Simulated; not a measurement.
# Be(10-15) slab (170 atoms): cost and accuracy of settings, part 2 of 2

Aim: see how far forces and energy of Be(10-15) slab (170 atoms) move when the settings change, and what each change costs. A setting counts as converged where the r.m.s. difference of forces stays under 1 % of the r.m.s. force.

Kohn-Sham DFT, PBE, PAW (set soft_2), plane waves.

So far. Step 5 (Dispersion D3(BJ)): Forces differ from the reference by 41 meV/Å r.m.s., 5.1 % of their size. Step 6 (Functional revPBE): Forces differ from the reference by 32 meV/Å r.m.s., 4.0 % of their size.

## 8. The reference in detail

With the settings judged, the reference run is read for its physics.

Neighbours are counted within 2.77 Å (Be-Be).

Length of the force by element and coordination:

| element | coordination | atoms | mean length of the force (eV/Å) | spread | least | most |
| --- | --- | --- | --- | --- | --- | --- |
| Be | all | 170 | 1.25 | 0.582 | 0.306 | 3.53 |
| Be | 7 | 20 | 1.02 | 0.280 | 0.326 | 1.46 |
| Be | 9 | 20 | 1.01 | 0.335 | 0.452 | 1.83 |
| Be | 10 | 10 | 1.22 | 0.557 | 0.334 | 2.14 |
| Be | 11 | 10 | 1.27 | 0.845 | 0.473 | 3.53 |
| Be | 12 | 108 | 1.31 | 0.572 | 0.306 | 2.97 |
| Be | 13 | 2 | 2.77 | 0.691 | 2.08 | 3.46 |

Density of states as counts of states in windows of 1 eV (from the Fermi level), total and the larger projections:

| from (eV) | to (eV) | total | Be s |
| --- | --- | --- | --- |
| -12 | -11 | 0.0 | 0.0 |
| -11 | -10 | 5.1 | 5.1 |
| -10 | -9 | 14.3 | 14.0 |
| -9 | -8 | 20.6 | 19.9 |
| -8 | -7 | 23.9 | 22.6 |
| -7 | -6 | 31.2 | 28.2 |
| -6 | -5 | 35.0 | 29.3 |
| -5 | -4 | 40.1 | 28.3 |
| -4 | -3 | 40.4 | 23.3 |
| -3 | -2 | 48.0 | 20.6 |
| -2 | -1 | 46.9 | 16.1 |
| -1 | 0 | 34.3 | 10.0 |
| 0 | 1 | 30.4 | 9.1 |
| 1 | 2 | 29.2 | 8.9 |
| 2 | 3 | 54.3 | 17.0 |
| 3 | 4 | 52.9 | 11.8 |
| 4 | 5 | 56.0 | 9.9 |

The curve was stored every 0.100 eV, coarse against its broadening of 0.08 eV, so these counts are rough.

The levels nearest the highest filled one (over half full), pooled over k-points and spins:

| level less the highest filled one (eV) | occupation |
| --- | --- |
| -0.0528 | 1.26 |
| -0.0519 | 1.25 |
| -0.0233 | 1.12 |
| -0.0157 | 1.08 |
| -0.0051 | 1.03 |
| 0 | 1.00 |
| 0.0039 | 0.982 |
| 0.0308 | 0.848 |
| 0.0354 | 0.826 |
| 0.0528 | 0.743 |
| 0.073 | 0.652 |
| 0.115 | 0.484 |

Planar average of the electrostatic potential energy along the normal, with the Fermi level as zero, after a running mean with a triangular window 4 Å wide at its base:

| height (Å) | potential energy (eV) |
| --- | --- |
| 0.0 | 4.70 |
| 0.7 | 4.70 |
| 1.4 | 4.70 |
| 2.1 | 4.70 |
| 2.8 | 4.70 |
| 3.7 | 4.69 |
| 4.4 | 4.60 |
| 5.1 | 4.18 |
| 5.8 | 2.92 |
| 6.5 | 0.61 |
| 7.2 | -2.26 |
| 7.9 | -4.73 |
| 8.6 | -6.20 |
| 9.3 | -6.79 |
| 10.1 | -6.91 |
| 10.8 | -6.89 |
| 11.5 | -6.88 |
| 12.3 | -6.90 |
| 13.0 | -6.95 |
| 13.7 | -6.96 |
| 14.4 | -6.92 |
| 15.1 | -6.82 |
| 15.9 | -6.62 |
| 16.6 | -6.19 |
| 17.3 | -4.99 |
| 18.0 | -2.81 |
| 18.7 | -0.01 |
| 19.4 | 2.44 |
| 20.1 | 3.94 |
| 20.8 | 4.53 |
| 21.5 | 4.67 |
| 22.4 | 4.70 |
| 23.1 | 4.70 |
| 23.8 | 4.70 |
| 24.5 | 4.70 |
| 25.2 | 4.70 |

Electrostatic potential energy in the ca plane at fractional y = 0.048, with atoms of Be within 0.2 Å of it. With pseudopotentials it is smooth inside the atoms' cores, unlike the true potential.

Ten even steps from '0' (-33 eV) to '9' (6 eV), each cell a mean:
```
68887777889988888865677410489999999999999999
88875688888875678620058866899999999999999999
88876788888865678720158888899999999999999999
57888887778887788875688634789999999999999999
26888876678888888888887200389999999999999999
57887777788876788753577411589999999999999999
88864578888864578610058777899999999999999999
88864577788876788720268877899999999999999999
57887776568888888876788522589999999999999999
37888876568998889988887300289999999999999999
78876677788888788864578633689999999999999999
89863368888875467610058877899999999999999999
89875578888875567620167644689999999999999999
68888888788987778865677300389999999999999999
58888887778888888765677411489999999999999999
78875577888765678610168877899999999999999999
89851158888753578610168888899999999999999999
88864467788876788865688644789999999999999999
78888887668888888888887200489999999999999999
88888887678887788877787411589999999999999999
89864578888765688621278877899999999999999999
98741378888866788500068888899999999999999999
78864577888888888743578744789999999999999999
57888877789998889887887300389999999999999999
```
Columns run along c (16.0 Å, from fractional 0.30 to 0.93 of the cell; values clipped at the 3rd and 97th percentile), rows up along a (11.4 Å). Atoms in or near the plane, at fractional coordinates: Be at (0.57, 0.50), Be at (0.65, 0.60), Be at (0.57, 0.71), Be at (0.64, 0.79), Be at (0.57, 0.91), Be at (0.65, 0.00), Be at (0.57, 0.10), Be at (0.64, 0.21), Be at (0.57, 0.33), Be at (0.65, 0.42).

Valence density in the ca plane at fractional y = 0.048, with atoms of Be within 0.2 Å of it. It is the smooth field of the valence electrons, not physical close to the nuclei.

Ten even steps from '0' (0.00 e/Å³) to '9' (0.37 e/Å³), each cell a mean:
```
77788876544445555666776654543210000000000000
66667766555566666654566666542110000000000000
66666666666677777654566665532110000000000000
67666666666667776666666655542110000000000000
67766666655566766667766533543210000000000000
77766676666667777766777655653210000000000000
66666677776676777753566677754210000000000000
66666788777666666654566677754210000000000000
66677887776555444556666656654210000000000000
66677787665544444556666633553210000000000000
56667777665555566666666766653210000000000000
55555666655566778753567777653210000000000000
55556666555556788875677777653210000000000000
65566666555556778999987643553210000000000000
66666777666667778899987644553210000000000000
66666788887888888864576666543210000000000000
55665688888888887753566666543210000000000000
55667788777777776655666666653210000000000000
55667777666667665555566534553210000000000000
55567777777777766555666645553210000000000000
45566677778877776654566666543210000000000000
55666777777776666642465556543210000000000000
66788987655555555666665555653210000000000000
67899986544444445567766533553210000000000000
```
Columns run along c (16.0 Å, from fractional 0.30 to 0.93 of the cell), rows up along a (11.4 Å). Atoms in or near the plane, at fractional coordinates: Be at (0.57, 0.50), Be at (0.65, 0.60), Be at (0.57, 0.71), Be at (0.64, 0.79), Be at (0.57, 0.91), Be at (0.65, 0.00), Be at (0.57, 0.10), Be at (0.64, 0.21), Be at (0.57, 0.33), Be at (0.65, 0.42).

The potential stands 4.70 eV above the Fermi level over the upper face and 4.70 eV under the lower one, a reading of the work function, with no dipole correction.

## 9. Local order

Bonds and neighbours are counted at the geometry of the runs.

Normalised to the volume that the atoms fill. Pair distribution function in bins of 0.2 Å:

| r (Å) | total |
| --- | --- |
| 1.80 | 0.04 |
| 2.00 | 1.00 |
| 2.20 | 4.33 |
| 2.40 | 2.60 |
| 2.60 | 0.25 |
| 2.80 | 0.02 |
| 3.00 | 0.48 |
| 3.20 | 1.04 |
| 3.40 | 0.47 |
| 3.60 | 0.41 |
| 3.80 | 1.41 |
| 4.00 | 2.19 |
| 4.20 | 1.43 |
| 4.40 | 0.87 |
| 4.60 | 0.56 |
| 4.80 | 0.28 |
| 5.00 | 0.76 |
| 5.20 | 1.03 |
| 5.40 | 0.97 |
| 5.60 | 0.87 |
| 5.80 | 1.14 |
| 6.00 | 1.54 |
| 6.20 | 0.83 |
| 6.40 | 0.41 |
| 6.60 | 0.27 |
| 6.80 | 0.64 |
| 7.00 | 1.29 |
| 7.20 | 1.14 |

Bonds by pair of elements; cutoffs follow the first minimum of g(r), held within bounds set by covalent radii, and pairs that aren't listed don't count as bonded:

| pair A-B | cutoff (Å) | bonds | mean length (Å) | spread (Å) | shortest (Å) | B about A | A about B |
| --- | --- | --- | --- | --- | --- | --- | --- |
| Be-Be | 2.77 | 926 | 2.27 | 0.134 | 1.86 | 10.9 | 10.9 |

How many atoms have how many bonded neighbours:

| element | mean | 7 | 9 | 10 | 11 | 12 | 13 |
| --- | --- | --- | --- | --- | --- | --- | --- |
| Be | 10.9 | 20 | 20 | 10 | 10 | 108 | 2 |

The first peak of g(r) lies near 2.23 Å. With the cutoffs above, 64 % of Be atoms have 12 bonded neighbours.

Local excerpt of 13 atoms (numbers count through the whole input) about Be67, which has 7 bonded neighbours where the commonest count for Be is 12; x, y, z are measured from there.

| atom | x | y | z | distance (Å) | bonds | Fx | Fy | Fz (eV/Å) |
| --- | --- | --- | --- | --- | --- | --- | --- | --- |
| Be67 | 0.00 | 0.00 | 0.00 | 0.00 | 7 | 0.52 | 0.32 | -0.74 |
| Be28 | -1.17 | -1.10 | -1.46 | 2.17 | 11 | 0.54 | -0.02 | -0.03 |
| Be31 | -0.89 | 1.87 | -0.74 | 2.20 | 10 | -1.00 | 0.37 | 0.56 |
| Be62 | 1.05 | -1.29 | -1.51 | 2.25 | 11 | 0.84 | 0.62 | 0.31 |
| Be33 | -2.25 | 0.20 | -0.12 | 2.26 | 7 | 0.29 | -0.41 | 0.31 |
| Be101 | 2.34 | 0.28 | 0.04 | 2.36 | 7 | 0.07 | -0.63 | -0.81 |
| Be26 | 0.23 | 0.84 | -2.23 | 2.39 | 12 | -1.43 | -1.54 | 0.31 |
| Be65 | 1.31 | 1.93 | -0.66 | 2.43 | 10 | -1.07 | -0.27 | -0.16 |
| Be132 | -0.13 | -2.92 | -0.74 | 3.02 | 9 | 1.00 | -0.61 | -0.09 |
| Be162 | -2.16 | 0.78 | -2.13 | 3.14 | 12 | -0.15 | -0.75 | -0.03 |
| Be60 | 2.27 | 0.72 | -2.21 | 3.25 | 12 | 0.62 | 0.19 | 0.05 |
| Be57 | 0.08 | -1.14 | -3.45 | 3.64 | 12 | -0.55 | -0.02 | -0.03 |
| Be164 | -3.26 | -1.08 | -1.47 | 3.73 | 11 | -1.20 | -0.28 | 0.10 |

The column of bonds counts only the pairs Be-Be within 2.77 Å; other neighbours, such as metal atoms beside each other in a compound, aren't counted, and periodic images can show an atom twice.

## 10. Outcome

```
free energy per atom                          : -92.4602 eV/atom
r.m.s. force component                        : 0.798 eV/Å
potential in mid-vacuum, over the Fermi level : 4.702 eV
wall time of the 5 DFT runs                   : 20 min
```

Tightening the reference moves its forces by 3.0e-4 % with the preset high at the same cutoff, within the tolerance. No finished run tests a higher cutoff or a denser k-mesh on its own, so convergence there is open, and in a cell without a clear gap sampling can be the largest error. Among the changes of functional, dispersion, potentials or spin set against this reference, functional r2SCAN (500 eV) moves the forces most, by 48 meV/Å r.m.s. (6.0 %).

56 levels are partly filled, by over 2 % (on the run's k-points), as in a metal. The potential stands 4.70 eV above the Fermi level over the upper face and 4.70 eV under the lower one, a reading of the work function, with no dipole correction. With the cutoffs above, 64 % of Be atoms have 12 bonded neighbours.

**Limits.** The geometry was built by rule, was displaced at random and isn't relaxed at this level: its force components are 0.80 eV/Å r.m.s.

Wall times in the study that this comes from, which may hold more runs than are used here (SCF and DOS, Be, 170 atoms, k-mesh 2×2×1), all on 4 threads of Intel Xeon Platinum 8259CL at 2.50GHz (Skylake/Cascade Lake), shared host:

| level | cutoff | runs | wall time |
| --- | --- | --- | --- |
| PBE | 420 eV | 2 | 3.5 min each |
| r2SCAN | 500 eV | 1 | 6.2 min |
| PBE+D3(BJ) | 420 eV | 1 | 3.3 min |
| revPBE | 420 eV | 1 | 3.3 min |

[Logs are printed without paths, hosts, clocks, repeated set-up lines and the standing remarks that a program may print on its own settings, such as how far it seeks lower states.]

[Hosts, paths, dates, database ids (printed as entryN), source tags and the programs' standing remarks are cut or masked in the printed files.]
